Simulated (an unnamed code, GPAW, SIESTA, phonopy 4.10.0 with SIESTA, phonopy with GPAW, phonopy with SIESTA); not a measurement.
# RbH2PbI (P4/mmm): modes at Γ in several programs, part 3 of 3

Wanted: relaxed cell and Γ modes of RbH2PbI (P4/mmm), from more than one program.

unnamed code; DFT PBEsol, scalar-relativistic, plane waves, PAW (first level; the others are named where they enter).

So far, highest optical zone-centre mode (no LO-TO term) (cm⁻¹): step 6 (reference phonons by linear response, PBEsol) 430; step 8 (from forces to phonons, GPAW LDA) 443.

The structure was built from a prototype and need not be the compound's stable phase.

## Step 11: Force constants by phonopy, SIESTA PBEsol TZP

Level of this step: DFT PBEsol, numerical atomic orbitals (TZP), PseudoDojo norm-conserving pseudopotentials converted to PSML (phonopy 4.10.0 with SIESTA).

phonons.py

```python
import numpy as np
import phonopy

ph = phonopy.load('phonopy_disp.yaml', produce_fc=False, is_nac=False)
f = np.load('forces.npy')
ph.forces = f - f.mean(axis=1, keepdims=True)
ph.produce_force_constants()
ph.symmetrize_force_constants()
ph.run_qpoints([[0, 0, 0]])
print('THz', np.round(ph.qpoints.frequencies[0], 3))
ph.set_irreps([0, 0, 0], degeneracy_tolerance=0.05)
ph.show_irreps()
```

On the command line:

```sh
$ python phonons.py
```

Output:

```text
THz [-29.987 -29.987  -2.423  -0.     -0.      0.      0.548   0.548   2.785
   3.919   3.919   4.466   6.903  13.821  13.821]

-------------------------------
  Irreducible representations
-------------------------------
q-point: [0. 0. 0.]
Point group: 4/mmm
Point group at q-point: 4/mmm

Original rotation matrices:

     1         2         3         4         5         6
 --------  --------  --------  --------  --------  --------
  1  0  0  -1  0  0   0 -1  0   0  1  0  -1  0  0   1  0  0
  0  1  0   0 -1  0   1  0  0  -1  0  0   0 -1  0   0  1  0
  0  0  1   0  0 -1   0  0  1   0  0 -1   0  0  1   0  0 -1

     7         8         9        10        11        12
 --------  --------  --------  --------  --------  --------
  0  1  0   0 -1  0   1  0  0  -1  0  0   0 -1  0   0  1  0
 -1  0  0   1  0  0   0 -1  0   0  1  0  -1  0  0   1  0  0
  0  0  1   0  0 -1   0  0 -1   0  0  1   0  0 -1   0  0  1

    13        14        15        16
 --------  --------  --------  --------
 -1  0  0   1  0  0   0  1  0   0 -1  0
  0  1  0   0 -1  0   1  0  0  -1  0  0
  0  0 -1   0  0  1   0  0 -1   0  0  1

Transformation matrix:

 1.000  0.000  0.000
 0.000  1.000  0.000
 0.000  0.000  1.000

Rotation matrices after transformation matrix:

     E         i        C4        S4        C2        sgh
 --------  --------  --------  --------  --------  --------
  1  0  0  -1  0  0   0 -1  0   0  1  0  -1  0  0   1  0  0
  0  1  0   0 -1  0   1  0  0  -1  0  0   0 -1  0   0  1  0
  0  0  1   0  0 -1   0  0  1   0  0 -1   0  0  1   0  0 -1

    C4        S4        C2'       sgv      C2''       sgd
 --------  --------  --------  --------  --------  --------
  0  1  0   0 -1  0   1  0  0  -1  0  0   0 -1  0   0  1  0
 -1  0  0   1  0  0   0 -1  0   0  1  0  -1  0  0   1  0  0
  0  0  1   0  0 -1   0  0 -1   0  0  1   0  0 -1   0  0  1

    C2'       sgv      C2''       sgd
 --------  --------  --------  --------
 -1  0  0   1  0  0   0  1  0   0 -1  0
  0  1  0   0 -1  0   1  0  0  -1  0  0
  0  0 -1   0  0  1   0  0 -1   0  0  1

Character table:

  1 ( -29.987): Eu
    ( 2,   0.0) ( 2, 180.0) ( 0,   0.0) ( 0,   0.0) ( 2, 180.0) ( 2,   0.0)
    ( 0,   0.0) ( 0,   0.0) ( 0,   0.0) ( 0,   0.0) ( 0,   0.0) ( 0,   0.0)
    ( 0,   0.0) ( 0,   0.0) ( 0,   0.0) ( 0,   0.0)

  3 (  -2.423): A2u
    ( 1,   0.0) ( 1, 180.0) ( 1,   0.0) ( 1, 180.0) ( 1,   0.0) ( 1, 180.0)
    ( 1,   0.0) ( 1, 180.0) ( 1, 180.0) ( 1,   0.0) ( 1, 180.0) ( 1,   0.0)
    ( 1, 180.0) ( 1,   0.0) ( 1, 180.0) ( 1,   0.0)

  4 (   0.000): Not found. Try adjusting tolerance value in IRREPS.
    ( 3,   0.0) ( 3, 180.0) ( 1,   0.0) ( 1, 180.0) ( 1, 180.0) ( 1,   0.0)
    ( 1,   0.0) ( 1, 180.0) ( 1, 180.0) ( 1,   0.0) ( 1, 180.0) ( 1,   0.0)
    ( 1, 180.0) ( 1,   0.0) ( 1, 180.0) ( 1,   0.0)

  7 (   0.548): Eu
    ( 2,   0.0) ( 2, 180.0) ( 0,   0.0) ( 0,   0.0) ( 2, 180.0) ( 2,   0.0)
    ( 0,   0.0) ( 0,   0.0) ( 0,   0.0) ( 0,   0.0) ( 0,   0.0) ( 0,   0.0)
    ( 0,   0.0) ( 0,   0.0) ( 0,   0.0) ( 0,   0.0)

  9 (   2.785): A2u
    ( 1,   0.0) ( 1, 180.0) ( 1,   0.0) ( 1, 180.0) ( 1,   0.0) ( 1, 180.0)
    ( 1,   0.0) ( 1, 180.0) ( 1, 180.0) ( 1,   0.0) ( 1, 180.0) ( 1,   0.0)
    ( 1, 180.0) ( 1,   0.0) ( 1, 180.0) ( 1,   0.0)

 10 (   3.919): Eu
    ( 2,   0.0) ( 2, 180.0) ( 0,   0.0) ( 0,   0.0) ( 2, 180.0) ( 2,   0.0)
    ( 0,   0.0) ( 0,   0.0) ( 0,   0.0) ( 0,   0.0) ( 0,   0.0) ( 0,   0.0)
    ( 0,   0.0) ( 0,   0.0) ( 0,   0.0) ( 0,   0.0)

 12 (   4.466): B2u
    ( 1,   0.0) ( 1, 180.0) ( 1, 180.0) ( 1,   0.0) ( 1,   0.0) ( 1, 180.0)
    ( 1, 180.0) ( 1,   0.0) ( 1, 180.0) ( 1,   0.0) ( 1,   0.0) ( 1, 180.0)
    ( 1, 180.0) ( 1,   0.0) ( 1,   0.0) ( 1, 180.0)

 13 (   6.903): A2u
    ( 1,   0.0) ( 1, 180.0) ( 1,   0.0) ( 1, 180.0) ( 1,   0.0) ( 1, 180.0)
    ( 1,   0.0) ( 1, 180.0) ( 1, 180.0) ( 1,   0.0) ( 1, 180.0) ( 1,   0.0)
    ( 1, 180.0) ( 1,   0.0) ( 1, 180.0) ( 1,   0.0)

 14 (  13.821): Eu
    ( 2,   0.0) ( 2, 180.0) ( 0,   0.0) ( 0,   0.0) ( 2, 180.0) ( 2,   0.0)
    ( 0,   0.0) ( 0,   0.0) ( 0,   0.0) ( 0,   0.0) ( 0,   0.0) ( 0,   0.0)
    ( 0,   0.0) ( 0,   0.0) ( 0,   0.0) ( 0,   0.0)
```

Numbers from this step:

* highest optical zone-centre mode (no LO-TO term): 461.0 cm⁻¹
* lowest optical zone-centre mode: -1000 cm⁻¹

No LO-TO term; unit eigenvectors of the mass-weighted matrix. The modes at Γ (shares of kinetic energy by element, %) (negative means imaginary):

| mode | frequency (cm⁻¹) | Rb % | Pb % | H % | I % |
| --- | --- | --- | --- | --- | --- |
| 1 | -1000.3 | 0 | 1 | 99 | 0 |
| 2 | -1000.3 | 0 | 1 | 99 | 0 |
| 3 | -80.8 | 74 | 14 | 8 | 3 |
| 4 | 0.0 | 20 | 49 | 0 | 30 |
| 5 | 0.0 | 20 | 49 | 0 | 30 |
| 6 | 0.0 | 20 | 49 | 0 | 30 |
| 7 | 18.3 | 20 | 50 | 1 | 30 |
| 8 | 18.3 | 20 | 50 | 1 | 30 |
| 9 | 92.9 | 2 | 28 | 5 | 66 |
| 10 | 130.7 | 60 | 0 | 0 | 40 |
| 11 | 130.7 | 60 | 0 | 0 | 40 |
| 12 | 149.0 | 0 | 0 | 100 | 0 |
| 13 | 230.3 | 4 | 8 | 87 | 1 |
| 14 | 461.0 | 0 | 1 | 99 | 0 |
| 15 | 461.0 | 0 | 1 | 99 | 0 |

Displacements in mode 1 (-1000.3 cm⁻¹), the largest set to 1:
```
Rb1  0.00  0.00  0.00
Pb2  0.00 -0.01  0.00
H3   0.00  1.00  0.00
H4   0.00 -0.01  0.00
I5   0.00  0.00  0.00
```

Displacements in mode 15 (461.0 cm⁻¹), the largest set to 1:
```
Rb1  0.00  0.00  0.00
Pb2  0.00 -0.01  0.00
H3   0.00  0.01  0.00
H4   0.00  1.00  0.00
I5   0.00  0.00  0.00
```

The highest optical mode goes from 430 cm⁻¹ in the first level to 461 cm⁻¹ in the same cell.

## Step 12: The two compared: unnamed-code PBEsol and SIESTA PBEsol TZP

Modes are paired by rank here, not by symmetry.

Numbers from this step:

```yaml
root_mean_square_difference: 47.83 cm⁻¹
largest_difference: 94.64 cm⁻¹
```

Mode numbers are those of the first run; the acoustic modes at Γ are left out. Frequencies side by side, by row:

| q (reciprocal lattice) | mode | unnamed-code PBEsol (cm⁻¹) | SIESTA PBEsol TZP (cm⁻¹) |
| --- | --- | --- | --- |
| 0 0 0 | 1 | -971.5 | -1000 |
| 0 0 0 | 2 | -971.5 | -1000 |
| 0 0 0 | 3 | -119.4 | -80.83 |
| 0 0 0 | 4 | -76.36 | 18.28 |
| 0 0 0 | 8 | 22.79 | 18.28 |
| 0 0 0 | 9 | 22.79 | 92.91 |
| 0 0 0 | 10 | 70.18 | 130.7 |
| 0 0 0 | 11 | 121.7 | 130.7 |
| 0 0 0 | 12 | 121.7 | 149 |
| 0 0 0 | 13 | 166.8 | 230.3 |
| 0 0 0 | 14 | 430.2 | 461 |
| 0 0 0 | 15 | 430.2 | 461 |

The largest difference on the solved modes is 94.6 cm⁻¹, 9.7 % of the first level's largest frequency in size, between 76i and 18 cm⁻¹ as paired by rank.

## Step 13: The ladder

Results are set side by side.

Optical modes at the zone centre, no LO-TO term. Levels:

| level | volume (Å³/atom) | highest (cm⁻¹) | median (cm⁻¹) | lowest optical (cm⁻¹) | imaginary modes | CPU time (s) |
| --- | --- | --- | --- | --- | --- | --- |
| unnamed-code PBEsol | 29.18 | 430.2 | 46.5 | -971.5 | 4 | 197 |
| GPAW LDA 500 | 29.18 | 443 | 47.7 | -1010 | 4 | – |
| SIESTA PBEsol TZP | 29.18 | 461 | 111.8 | -1000 | 3 | – |

The highest mode spans 430.2 to 461.0 cm⁻¹ over the rows.

## Step 14: What came out

```json
{
 "space group after relaxation": "P4/mmm",
 "volume per atom": "29.2 Å³",
 "gap on the k-mesh": "0.0586 eV",
 "highest and lowest optical mode, unnamed-code PBEsol": "430 and -972 cm⁻¹",
 "highest and lowest optical mode, GPAW LDA 500": "443 and -1010 cm⁻¹",
 "highest and lowest optical mode, SIESTA PBEsol TZP": "461 and -1000 cm⁻¹",
 "highest optical zone-centre mode (no LO-TO term) (first level)": "430.2 cm⁻¹"
}
```

In words: With unnamed-code PBEsol the optical modes of RbH2PbI at the zone centre run from 971i to 430 cm⁻¹, so the structure is a saddle point at this level. Without the LO-TO term the highest polar mode is the transverse one. In the first level's cell, GPAW LDA 500 misses unnamed-code PBEsol by 1.9 %, and SIESTA PBEsol TZP, the farthest, misses it by 4.9 % of its largest frequency in size (root mean square). GPAW LDA 500 and SIESTA PBEsol TZP stand 4.1 % apart by the same measure. Imaginary modes count as negative numbers here; near zero a small change of the force constants moves a frequency far, so these shares overstate differences in soft modes and another measure could rank the levels otherwise. Where modes are paired by rank, a crossing of modes can hide larger changes than these shares show. Every level has imaginary modes at the zone centre, so this structure is a saddle point. These are harmonic frequencies at zero temperature: anharmonic shifts and linewidths and thermal expansion are left out. Spin-orbit coupling is left out, which can matter for the heavy elements here. The structure is a hypothetical one, built on a prototype. The electrons are smeared by 0.1 eV in the forces, which acts like an electron temperature; in a metal or semimetal, modes can move by several per cent with it and with the k mesh.

Wall times in the study that this comes from, which may hold more runs than are used here (PBEsol, RbH2PbI, 5 atoms), all on 2 threads of Arm Neoverse V2, shared host:

| program | run | k-mesh | cutoff | basis | supercell | runs | wall time |
| --- | --- | --- | --- | --- | --- | --- | --- |
| unnamed code | SCF | 4×4×4 | 420 eV | – | – | 1 | 2.4 s |
| unnamed code | cell relaxation | 6×6×6 | 420 eV | – | – | 3 | 9.3 to 47 s each |
| unnamed code | DFPT phonons | 6×6×6 | 420 eV | – | – | 1 | 1.7 min |

[Host names and launcher messages were left out of these logs when they were recorded.]

[Logs are printed without paths, hosts, clocks, repeated set-up lines and the standing remarks that a program may print on its own settings, such as how far it seeks lower states.]

[Hosts, paths, dates, database ids (printed as entryN), source tags and the programs' standing remarks are cut or masked in the printed files.]
